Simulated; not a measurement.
# Offsets and T(E) for GaN/AlN, part 2 of 5

Is the second crystal in GaN/AlN a barrier for electrons, for holes, or both? The lead is GaN zinc blende(111) and the layer set into it AlN zinc blende(111), on a common net of side 3.217 Å (+0.0 % and +3.4 % against typed lattice constants near PBE's). Layer spacings come from each crystal relaxed along the normal on that net, and the joins take bond lengths estimated from both crystals. The first steps treat the bulk crystals alone. A measured valence offset exists (0.60 eV, GaN higher) and is compared at the end.

PBE DFT, plane waves, PAW files (the session's first sound run).

So far. Step 3 (Band edges, strain -0.0001, crystal GaN zinc …): The searched edges give 1.54 eV, as on the mesh.

## 4. Relaxing along the normal, strain 0.034, crystal AlN zinc blende(111)

System of this step: AlN. The structure is trigonal, space group R3m (No. 160). Conventional cell: a = 3.217 Å, b = 3.217 Å, c = 7.440 Å, α = 90.00°, β = 90.00°, γ = 120.00°. Al has 4 N at 1.86 to 1.96 Å nearest. Nearest to N lie 4 Al at 1.86 to 1.96 Å. Farther neighbours and most contacts between anions are not listed.

The crystal is held to the common net and relaxed along the normal.

File input.yaml:

```yaml
crystal:
  lattice:
    - [3.217, 0.0, 0.0]
    - [-1.6085, 2.786003724, 0.0]
    - [0.0, 0.0, 7.4397340888]
  atoms:
    - { symbol: Al, position: [0.0, 0.0, 0.0] }
    - { symbol: "N", position: [0.0, 0.0, 0.25] }
    - { symbol: Al, position: [0.3333333333, 0.6666666667, 0.3333333333] }
    - { symbol: "N", position: [0.3333333333, 0.6666666667, 0.5833333333] }
    - { symbol: Al, position: [0.6666666667, 0.3333333333, 0.6666666667] }
    - { symbol: "N", position: [0.6666666667, 0.3333333333, 0.9166666667] }
kpoints:
  mp_grid: { grid: [8, 8, 4] }
scf:
  occupations: { method: fixed }
  max_iter: 120
hamiltonian:
  xc: pbe
output: {}
relax:
  f_tol: 0.01
  max_steps: 40
  cell: { fix: [a, b, angles] }
```

Command:

```console
dft run input.yaml --threads 4 --pin off --max-ram 10240MiB --backend cpu --events-out ev --progress --plain --runs-dir out
```

Numbers of over 12 decimals in the logs are rounded to 6 here.

The log of the run:

```text
[...]
Crystal: 6 atoms, lattice volume = 66.679 Å³
Basis set: ecut = 420 eV, 1345 PW (Γ), exchange–correlation on 48×48×100 points (8 copies of the dense FFT grid, shifted against one another)
Bands: 18, of which v1, the nominal top of the filled ones, is band 12 counted from 1 (11 counted from 0)
Symmetry: 18 space group operations
[...]
k-points: 35 of 256 (time reversal used)
[...]
SCF iter   1: F=—  HF=-2772.391979 eV  |F-HF|=—  |Δ(HF+E_count)|=         —  Δρ=8.65e-4  dr2=2.32e-4  ethr=1.77e-3  ⟨swp⟩=4.8  Hψ=3001  notcnv=0  defer=130
[...]
SCF iter   6: F=-2772.392515 eV  HF=-2772.392515 eV  |F-HF|=2.09e-10  |Δ(HF+E_count)|=   6.13e-8  Δρ=7.13e-7  dr2=1.19e-10  ethr=8.76e-11  ⟨swp⟩=1.8  Hψ=1736  notcnv=0
SCF 1 converged in 6 iterations: F = -2772.392515 eV  dr2 = 1.19e-10
[...]
relax step   1: F+E_penalty+E_count = -2772.39251549 eV  Δ(F+E_penalty+E_count) = +0.000e0 eV  max|allowed force component| = 5.496e-1 eV/Å  Δτ_max = 0.0000 Å  P = -6.407 GPa  Ω = 66.679 Å³  fix = [a, b, alpha, beta, gamma]  reactions: a -13.979, b -13.979 GPa  (6 SCF iters, dr2 threshold 1.00e-7 eV, accepted)
Crystal: 6 atoms, lattice volume = 67.229 Å³
[...]
SCF iter   5: F=-2772.415865 eV  HF=-2772.415865 eV  |F-HF|=2.44e-8  |Δ(HF+E_count)|=   3.84e-7  Δρ=1.07e-5  dr2=3.94e-8  ethr=2.50e-9  ⟨swp⟩=4.0  Hψ=1922  notcnv=0
SCF 2 converged in 5 iterations: F = -2772.415865 eV  dr2 = 3.94e-8
relax step   2: F+E_penalty+E_count = -2772.41586489 eV  Δ(F+E_penalty+E_count) = -2.335e-2 eV  max|allowed force component| = 4.010e-1 eV/Å  Δτ_max = 0.0009 Å  P = -8.037 GPa  Ω = 67.229 Å³  energy of the carried Pulay correction = -1.588e-3 eV  fix = [a, b, alpha, beta, gamma]  reactions: a -14.246, b -14.246 GPa  (5 SCF iters, dr2 threshold 6.00e-7 eV, accepted)
Crystal: 6 atoms, lattice volume = 67.623 Å³
[...]
SCF iter   5: F=-2772.431912 eV  HF=-2772.431912 eV  |F-HF|=8.66e-9  |Δ(HF+E_count)|=   1.19e-8  Δρ=6.56e-6  dr2=1.83e-8  ethr=2.50e-9  ⟨swp⟩=4.0  Hψ=1920  notcnv=0
SCF 3 converged in 5 iterations: F = -2772.431912 eV  dr2 = 1.83e-8
[...]
relax step   3: F+E_penalty+E_count = -2772.43191219 eV  Δ(F+E_penalty+E_count) = -1.605e-2 eV  max|allowed force component| = 1.165e-1 eV/Å  Δτ_max = 0.0074 Å  P = -9.333 GPa  Ω = 67.623 Å³  energy of the carried Pulay correction = -2.716e-3 eV  fix = [a, b, alpha, beta, gamma]  reactions: a -14.167, b -14.167 GPa  (5 SCF iters, dr2 threshold 6.00e-7 eV, accepted)
[...]
relax step   4: F+E_penalty+E_count = -2772.43367480 eV  Δ(F+E_penalty+E_count) = -1.763e-3 eV  max|allowed force component| = 1.280e-3 eV/Å  Δτ_max = 0.0047 Å  P = -9.305 GPa  Ω = 67.568 Å³  energy of the carried Pulay correction = -2.560e-3 eV  fix = [a, b, alpha, beta, gamma]  reactions: a -13.954, b -13.954 GPa  (5 SCF iters, dr2 threshold 6.00e-7 eV, accepted)
[...]
relax step   5: F+E_penalty+E_count = -2772.43668285 eV  Δ(F+E_penalty+E_count) = -3.008e-3 eV  max|allowed force component| = 1.316e-3 eV/Å  Δτ_max = 0.0000 Å  P = -9.230 GPa  Ω = 67.568 Å³  fix = [a, b, alpha, beta, gamma]  reactions: a -13.916, b -13.916 GPa  stress off target by 1.43e-1 GPa on what of the cell is left free  SCF on the basis re-selected at this cell (its energy is not comparable with the rows above)  (6 SCF iters)
[...]
relax step   6: F+E_penalty+E_count = -2772.43662341 eV  Δ(F+E_penalty+E_count) = +5.944e-5 eV  max|allowed force component| = 5.039e-5 eV/Å  Δτ_max = 0.0001 Å  P = -9.287 GPa  Ω = 67.592 Å³  energy of the carried Pulay correction = -6.986e-5 eV  fix = [a, b, alpha, beta, gamma]  reactions: a -13.931, b -13.931 GPa  (4 SCF iters, dr2 threshold 5.12e-8 eV, accepted)
[...]
SCF iter   5: F=-2772.436709 eV  HF=-2772.436709 eV  |F-HF|=9.09e-13  |Δ(HF+E_count)|=  1.83e-10  Δρ=6.54e-8  dr2=1.38e-12  ethr=1.00e-12  ⟨swp⟩=2.9  Hψ=2250  notcnv=0
SCF 7 converged in 5 iterations: F = -2772.436709 eV  dr2 = 1.38e-12
relax step   7: F+E_penalty+E_count = -2772.43670885 eV  Δ(F+E_penalty+E_count) = -8.544e-5 eV  max|allowed force component| = 8.859e-5 eV/Å  Δτ_max = 0.0000 Å  P = -9.286 GPa  Ω = 67.592 Å³  fix = [a, b, alpha, beta, gamma]  reactions: a -13.931, b -13.931 GPa  stress off target by 4.73e-3 GPa on what of the cell is left free  SCF on the basis re-selected at this cell (its energy is not comparable with the rows above)  (5 SCF iters)
[...]
SCF converged after 5 iterations
Free energy (F): -2772.436709 eV
[...]
Internal energy: -2772.436709 eV  (E = F + TS)
E sigma→0 (E₀):  -2772.436709 eV
Fermi energy:    6.385963 eV
[...]
--- Forces (eV/Å), atoms counted from 1 ---
  atom   1  Al     0.00000000    -0.00000000     0.00009477
  atom   2  N     -0.00000000     0.00000000    -0.00008241
  atom   3  Al     0.00000000    -0.00000000     0.00009477
  atom   4  N     -0.00000000     0.00000000    -0.00008241
  atom   5  Al     0.00000000    -0.00000000     0.00009477
  atom   6  N     -0.00000000     0.00000000    -0.00008241
  max |Σ_I F_I| component: 3.71e-5 eV/Å
--- Stress (GPa, compression-positive) ---
      -13.931253      -0.000000      -0.000000
        0.000000     -13.931253       0.000000
       -0.000000       0.000000       0.004728
  P = ⅓ Tr σ = -9.2859 GPa (-92.859 kbar)
--- Relaxed structure (5 steps of the walk, 5 accepted, 2 SCFs on fresh bases) ---
[...]
cell:  # Å, volume = 67.5918 Å³
    - [3.217000, 0, 0]
    - [-1.608500, 2.786004, 0]
    - [0, 0, 7.541557]
  atoms:
    - { symbol: Al, position: [-5.135855014577781e-19, 0, -0.00173231] }
    - { symbol: N, position: [5.135855014577782e-19, 0, 0.251732] }
    - { symbol: Al, position: [0.333333, 0.666667, 0.331601] }
    - { symbol: N, position: [0.333333, 0.666667, 0.585066] }
    - { symbol: Al, position: [0.666667, 0.333333, 0.664934] }
    - { symbol: N, position: [0.666667, 0.333333, 0.918399] }
```

It took 4 s on 4 threads of Intel Xeon Platinum 8488C (Sapphire Rapids), shared host; peak memory 0.47 GiB.

The steps of the relaxation:

```csv
step,energy less that of the first step (eV),largest force component (eV/Å),pressure (GPa),volume (Å³)
1,0.0000,0.5496,-6.41,66.68
2,-0.0233,0.4010,-8.04,67.23
3,-0.0394,0.1165,-9.33,67.62
4,-0.0412,0.0013,-9.30,67.57
5*,-0.0442,0.0013,-9.23,67.57
6,-0.0441,0.0001,-9.29,67.59
7*,-0.0442,0.0001,-9.29,67.59
```

Relaxation steps marked * repeat the geometry before them on a plane-wave basis chosen anew for their cell, so energy and pressure can jump there.

The run keeps the 18 symmetry operations that it works with, so distortions that break them were not tested.

```csv
"conventional cell, symmetrised",before,after,change
a (Å),3.217,3.217,+0.0 %
b (Å),3.217,3.217,+0.0 %
c (Å),7.440,7.542,+1.4 %
volume (Å³/atom),11.11,11.27,+1.4 %
```

The atoms that moved most (Å, as changes of fractional coordinates times the final cell):

```csv
atom,dx,dy,dz,length
Al1,0.000,0.000,-0.013,0.013
N6,0.000,0.000,0.013,0.013
Al3,0.000,0.000,-0.013,0.013
N4,0.000,0.000,0.013,0.013
N2,0.000,0.000,0.013,0.013
Al5,0.000,0.000,-0.013,0.013
```

The relaxed structure:

```xyz
6
Lattice="3.2170 0.0000 0.0000 -1.6085 2.7860 0.0000 0.0000 0.0000 7.5416" Properties=species:S:1:pos:R:3 pbc="T T T"
Al    0.0000    0.0000   -0.0131
N     0.0000    0.0000    1.8985
Al    0.0000    1.8573    2.5008
N     0.0000    1.8573    4.4123
Al    1.6085    0.9287    5.0146
N     1.6085    0.9287    6.9262
```

This step gave:

| Property | Result |
| --- | --- |
| free energy | -2772.4367 eV |
| Fermi energy | 6.386 eV |
| pressure | -9.286 GPa |

The relaxation ends with a largest force component of 8.9e-5 eV/Å.

## 5. The bulk crystal and its band edges, strain 0.034, crystal AlN zinc blende(111)

The band edges of the next crystal.

File input.yaml:

```yaml
crystal:
  lattice:
    - [3.217, 0.0, 0.0]
    - [-1.6085, 2.786003724, 0.0]
    - [0.0, 0.0, 7.541557078]
  atoms:
    - { symbol: Al, position: [0.0, 0.0, -0.0017323148] }
    - { symbol: "N", position: [0.0, 0.0, 0.2517323148] }
    - { symbol: Al, position: [0.3333333333, 0.6666666667, 0.3316010186] }
    - { symbol: "N", position: [0.3333333333, 0.6666666667, 0.5850656481] }
    - { symbol: Al, position: [0.6666666667, 0.3333333333, 0.6649343519] }
    - { symbol: "N", position: [0.6666666667, 0.3333333333, 0.9183989814] }
kpoints:
  mp_grid: { grid: [12, 12, 4] }
  band_path: { path: [VBM, CBM], npoints: 24 }
scf:
  occupations: { method: fixed }
  max_iter: 120
hamiltonian:
  xc: pbe
output:
  eigenvalues: true
checkpoint:
  write: AlN.run
  compress: false
  write_wavefunctions: false
```

The log of the run:

```text
[...]
Crystal: 6 atoms, lattice volume = 67.592 Å³
Basis set: ecut = 420 eV, 1345 PW (Γ)
Bands: 18, of which v1, the nominal top of the filled ones, is band 12 counted from 1 (11 counted from 0)
Symmetry: 18 space group operations
[...]
k-points: 69 of 576 (time reversal used)
[...]
SCF iter   1: F=—  HF=-2772.436736 eV  |F-HF|=—  |Δ(HF+E_count)|=         —  Δρ=7.84e-4  dr2=1.82e-4  ethr=1.77e-3  ⟨swp⟩=4.9  Hψ=5912  notcnv=0  defer=257
[...]
SCF iter   6: F=-2772.437301 eV  HF=-2772.437301 eV  |F-HF|=4.78e-10  |Δ(HF+E_count)|=   4.23e-8  Δρ=8.03e-7  dr2=1.75e-10  ethr=9.14e-11  ⟨swp⟩=6.2  Hψ=5950  notcnv=0
SCF 1 converged in 6 iterations: F = -2772.437301 eV  dr2 = 1.75e-10
[...]
SCF converged after 6 iterations
Free energy (F): -2772.437301 eV
[...]
Internal energy: -2772.437301 eV  (E = F + TS)
E sigma→0 (E₀):  -2772.437301 eV
Fermi energy:    6.385935 eV
[...]
--- Band table (eV; the first three rows and the last of 69) ---
  k-point 0: bands = [... 8 lower, 5.6535, 6.0867, 6.0867, 6.3859, 9.6488, 12.2576, 12.2576, 16.1256, ... 2 higher]
  k-point 1: bands = [... 8 lower, 5.7870, 5.7921, 6.0434, 6.0434, 10.1419, 11.7913, 12.4744, 15.6849, ... 2 higher]
  k-point 2: bands = [... 8 lower, 5.9309, 5.9309, 5.9309, 5.9309, 11.0344, 11.0344, 12.5344, 15.5285, ... 2 higher]
  k-point 68: bands = [... 8 lower, 3.4699, 4.7062, 4.7062, 4.7062, 12.5173, 12.5173, 12.5173, 15.8585, ... 2 higher]
```

The job ended after 3.2 s (4 threads; peak memory 0.46 GiB).

Numbers from this step:

```
free energy         : -2772.4373 eV
gap on the k-mesh   : 3.046 eV
gap on path         : 3.046 eV, by band count; negative where bands overlap
edge places on path : 0, 1.128 1/A along the path
```

The electronic bands at the labelled points (eV, zero at the Fermi level (highest filled level under fixed occupations); v1 is the highest filled band, c1 the lowest empty one):

```csv
point,v4,v3,v2,v1,c1,c2,c3,c4
VBM,-0.73,-0.30,-0.30,0.00,3.26,5.87,5.87,9.74
halfway,-1.57,-0.81,-0.71,-0.39,5.04,5.56,7.18,8.13
CBM,-1.62,-1.62,-1.09,-1.09,3.05,6.57,6.57,7.97
```

The searched edges give 3.05 eV, as on the mesh.

## 6. Transmission through the layer, stack GaN 14 / AlN 2, barrier thickness 2.54 Å

This step: PBE DFT, plane waves, PAW files; ballistic transmission by layer matching, the first crystal as both leads.

System of this step: GaN (14) / AlN (2). The cell holds 16 atoms: 8 N, 7 Ga and 1 Al. Cell: a = 3.217 Å, b = 3.217 Å, c = 20.979 Å, α = 85.6°, β = 94.4°, γ = 120.0°. Regions: 0: GaN, 14 atoms (7 N and 7 Ga); 1: AlN, 2 atoms (1 N and 1 Al). The structure's axis is c.

The layer is set into the first crystal, whose middle serves as both leads. T(E) is solved over a window about the lead's gap, at the wavevectors (0, 0).

File input.yaml:

```yaml
crystal:
  lattice:
    - [3.217, 0.0, 0.0]
    - [-1.6085, 2.786003724, 0.0]
    - [-1.6085, 0.928667908, 20.8962904459]
  atoms:
    - { symbol: "N", position: [0.0, 0.0, 0.0] }
    - { symbol: Ga, position: [0.3438001048, 0.6561998952, 0.0314003143] }
    - { symbol: "N", position: [0.3752237443, 0.6247762557, 0.1256712329] }
    - { symbol: Ga, position: [0.7190238491, 0.2809761509, 0.1570715473] }
    - { symbol: "N", position: [0.7504474886, 0.2495525114, 0.2513424658] }
    - { symbol: Ga, position: [0.0942475934, -0.0942475934, 0.2827427802] }
    - { symbol: "N", position: [0.1256712329, -0.1256712329, 0.3770136988] }
    - { symbol: Ga, position: [0.4694713377, 0.5305286623, 0.4084140131] }
    - { symbol: "N", position: [0.5008949772, 0.4991050228, 0.5026849317] }
    - { symbol: Ga, position: [0.844695082, 0.155304918, 0.534085246] }
    - { symbol: "N", position: [0.8761187215, 0.1238812785, 0.6283561646] }
    - { symbol: Ga, position: [0.2199188263, -0.2199188263, 0.6597564789] }
    - { symbol: "N", position: [0.2513424658, -0.2513424658, 0.7540273975] }
    - { symbol: Ga, position: [0.5951425706, 0.4048574294, 0.7854277119] }
    - { symbol: "N", position: [0.6261802204, 0.3738197796, 0.8785406612] }
    - { symbol: Al, position: [0.9691218682, 0.0308781318, 0.9073656045] }
kpoints:
  mp_grid: { grid: [12, 12, 1] }
scf:
  occupations: { method: fixed }
  max_iter: 120
hamiltonian:
  xc: pbe
output:
  eigenvalues: true
  transmission:
    leads: [[6, 8]]
    kpoints: [[0.0, 0.0]]
    e_range: [-1.5, 3.5]
    de: 0.06
  write_potential: true
  write_density: true
  volumetric_format: npy
```

The log of the run:

```text
Warning: crystal.symmetry: narrowed to the stabiliser of the k-point mesh — unitary ops 6 → 2; excluded 4 operations that carry a point of the 12×12×1 mesh (shift [0, 0, 0]) off the mesh (the run samples exactly the mesh kpoints.mp_grid names, as under crystal.symmetry.detect: false, and its converged state has the mesh's symmetry, not the crystal's; ε∞, the Born charges and the force constants of a linear response (`dielectric:` by the response, `phonons.method: dfpt`) are averaged over those of the crystal's operations that the state keeps within a tolerance, where `mesh_tensors`, `unaveraged_element` or `gamma_mean_max_change_ev_ang2` stands beside them; [rest of the remark cut]
[...]
Crystal: 16 atoms, lattice volume = 187.285 Å³
Basis set: ecut = 420 eV, 3729 PW (Γ)
Bands: 83, of which v1, the nominal top of the filled ones, is band 67 counted from 1 (66 counted from 0)
Symmetry: 2 space group operations
k-points: 43 of 144 (time reversal used)
[...]
SCF iter   1: F=—  HF=-30099.488757 eV  |F-HF|=—  |Δ(HF+E_count)|=         —  Δρ=8.99e-4  dr2=4.08e-3  ethr=1.77e-3  ⟨swp⟩=4.8  Hψ=11166  notcnv=0  defer=566
[...]
SCF iter   7: F=-30099.489461 eV  HF=-30099.489461 eV  |F-HF|=2.93e-9  |Δ(HF+E_count)|=   3.36e-7  Δρ=5.18e-6  dr2=4.71e-8  ethr=7.46e-11  ⟨swp⟩=12.4  Hψ=15014  notcnv=0
SCF 1 converged in 7 iterations: F = -30099.489461 eV  dr2 = 4.71e-8
[...]
transmission: 4 of 27 steps passed
transmission: 8 of 27 steps passed
[...]
transmission: 27 of 27 steps passed
SCF converged after 7 iterations
Free energy (F): -30099.489461 eV
[...]
Internal energy: -30099.489461 eV  (E = F + TS)
E sigma→0 (E₀):  -30099.489461 eV
Fermi energy:    8.944764 eV
[...]
--- Band table (eV; the first three rows and the last of 43) ---
  k-point 0: bands = [... 63 lower, 8.8174, 8.9010, 8.9448, 8.9448, 10.6194, 11.6968, 11.8232, 12.8780, ... 12 higher]
  k-point 1: bands = [... 63 lower, 8.5848, 8.7739, 8.8398, 8.8781, 11.2348, 12.0247, 12.1924, 13.1959, ... 12 higher]
  k-point 2: bands = [... 63 lower, 8.4127, 8.5496, 8.6418, 8.7151, 12.1923, 12.6096, 12.9045, 13.7230, ... 12 higher]
  k-point 42: bands = [... 63 lower, 7.6641, 7.7569, 8.0079, 8.0080, 12.1486, 12.8470, 13.0148, 13.5244, ... 12 higher]
--- Transmission ---
  basis      : 85 plane waves across, 27 finite elements along
  points     : 1, as listed
  energies   : 84 from -1.500000 to 3.480000 eV about the Fermi level, 0.060000 eV apart; the leads are filled to 0.837329 eV, and channels, transmission and decay are at 0.840000 eV
  crystal 0  : N1Ga1, at the sites [6, 8], period 2.6261 Å, over 18.38 Å; its Hamiltonian steps by up to 8.6 meV
    offset         : up to 0.0000 Å between an atom of the period and one for which it stands
    channels       : 0.000000e0 a spin
    conductance    : none, the energies end too early or step too widely for 300 K: set another output.transmission.e_range or a lower de, or, where they end at an eighth of basis.ecutwfc, a higher one
    slowest decay  : 0.1149 /Å at (0.0000, 0.0000)
  junction   : crystal 0 to crystal 0, 9.19 to 27.46 Å
    transmission   : 0.000000e0 a spin
[...]
```

Run time: 13 s. Hardware: 4 threads; peak memory 0.93 GiB; 51 s of CPU time.

A gap read on the k-mesh alone can miss the band edges.

Numbers from this step:

```
free energy                                     : -30099.4895 eV
Fermi energy                                    : 8.945 eV
gap on the k-mesh                               : 1.675 eV
potential step in the lower lead                : 8.6 meV
slowest decay in the lead, at its filling level : 0.1149 Å⁻¹
```

One spin. Table of transmission, mean over the listed wavevectors by energy, zero at the highest filled level on the SCF mesh:

energy (eV), transmission, mean over the listed wavevectors and a bar:
```
    -1.50       0.86 ######################
    -1.32       0.86 ######################
    -1.14       0.86 ######################
    -0.96       0.86 ######################
    -0.84       1.00 #########################
    -0.66       1.19 ##############################
    -0.60       1.19 ##############################
    -0.48       1.17 #############################
    -0.30       1.07 ###########################
    -0.12       0.89 ######################
     0.00       0.55 ##############
     0.06       0.00 
     0.24       0.00 
     0.36       0.00 
     0.54       0.00 
     0.72       0.00 
     0.90       0.00 
     1.08       0.00 
     1.26       0.00 
     1.44       0.00 
     1.62       0.43 ###########
     1.74       0.71 ##################
     1.92       0.81 ####################
     2.10       0.86 ######################
     2.28       0.88 ######################
     2.46       0.90 #######################
     2.64       0.91 #######################
     2.82       0.92 #######################
     2.94       0.93 #######################
     3.12       0.94 #######################
     3.30       0.94 ########################
     3.48       0.94 ########################
```

Lower lead, k parallel (0, 0); values up to 1.5 1/Å, a degenerate pair printed once or twice; energies at which all values exceed this have no row. The Im kz of the slowest decaying states by energy, zero at the highest filled level on the SCF mesh:

```csv
energy (eV),decay 1 (Å⁻¹),decay 2 (Å⁻¹),decay 3 (Å⁻¹),decay 4 (Å⁻¹)
-1.5000,0.615,-,-,-
-1.2600,0.488,-,-,-
-1.0200,0.291,-,-,-
-0.7800,-,-,-,-
-0.4800,-,-,-,-
-0.2400,-,-,-,-
0.0000,-,-,-,-
0.2400,0.0758,0.314,1.48,-
0.4800,0.103,0.441,1.46,1.49
0.7200,0.114,0.523,1.43,1.48
1.0200,0.111,0.596,1.39,1.46
1.2600,0.0948,0.639,1.36,1.44
1.5000,0.0514,0.674,1.33,1.42
1.7400,0.702,1.29,1.41,-
1.9800,0.725,1.25,1.39,-
2.2200,0.744,1.21,1.37,-
2.5200,0.762,1.15,1.35,-
2.7600,0.774,1.10,1.33,-
3.0000,0.783,1.05,1.32,-
3.2400,0.789,0.789,0.989,1.30
```

Lower lead, k parallel (0, 0). Table of Re kz of states that move upwards by energy, zero at the highest filled level on the SCF mesh:

```csv
energy (eV),channel 1 (Å⁻¹),channel 2 (Å⁻¹),channel 3 (Å⁻¹)
-1.50,-0.300,-,-
-1.38,-0.283,-,-
-1.26,-0.266,-,-
-1.08,-0.240,-,-
-0.96,-0.222,-,-
-0.84,-0.990,-0.990,-0.204
-0.72,-0.830,-0.830,-0.186
-0.54,-0.660,-0.660,-0.157
-0.42,-0.560,-0.560,-0.136
-0.30,-0.462,-0.462,-0.114
-0.18,-0.357,-0.357,-0.0887
0.00,-0.138,-0.138,-0.0352
0.12,-,-,-
0.24,-,-,-
0.36,-,-,-
0.54,-,-,-
0.66,-,-,-
0.78,-,-,-
0.90,-,-,-
1.08,-,-,-
1.20,-,-,-
1.32,-,-,-
1.44,-,-,-
1.62,0.0411,-,-
1.74,0.0827,-,-
1.86,0.113,-,-
1.98,0.141,-,-
2.16,0.179,-,-
2.28,0.203,-,-
2.40,0.228,-,-
2.52,0.252,-,-
2.70,0.289,-,-
2.82,0.314,-,-
2.94,0.340,-,-
3.06,0.366,-,-
3.24,0.407,-,-
3.36,0.436,-,-
3.48,0.466,-,-
```

At the listed wavevectors the lead's channels close after -0.00 eV and open again at +1.62 eV (grid energies). At +1.82 eV, 0.2 eV over the upper of these grid energies, the mean transmission is 0.77, and at -0.20 eV it is 0.98. In the worse lead the potential repeats within 8.6 meV, which the program lets pass.

(Continued in part 3 of 5.)

[Logs are printed without paths, hosts, clocks, repeated set-up lines and the standing remarks that a program may print on its own settings, such as how far it seeks lower states.]

[Hosts, paths, dates, database ids (printed as entryN), source tags and the programs' standing remarks are cut or masked in the printed files.]
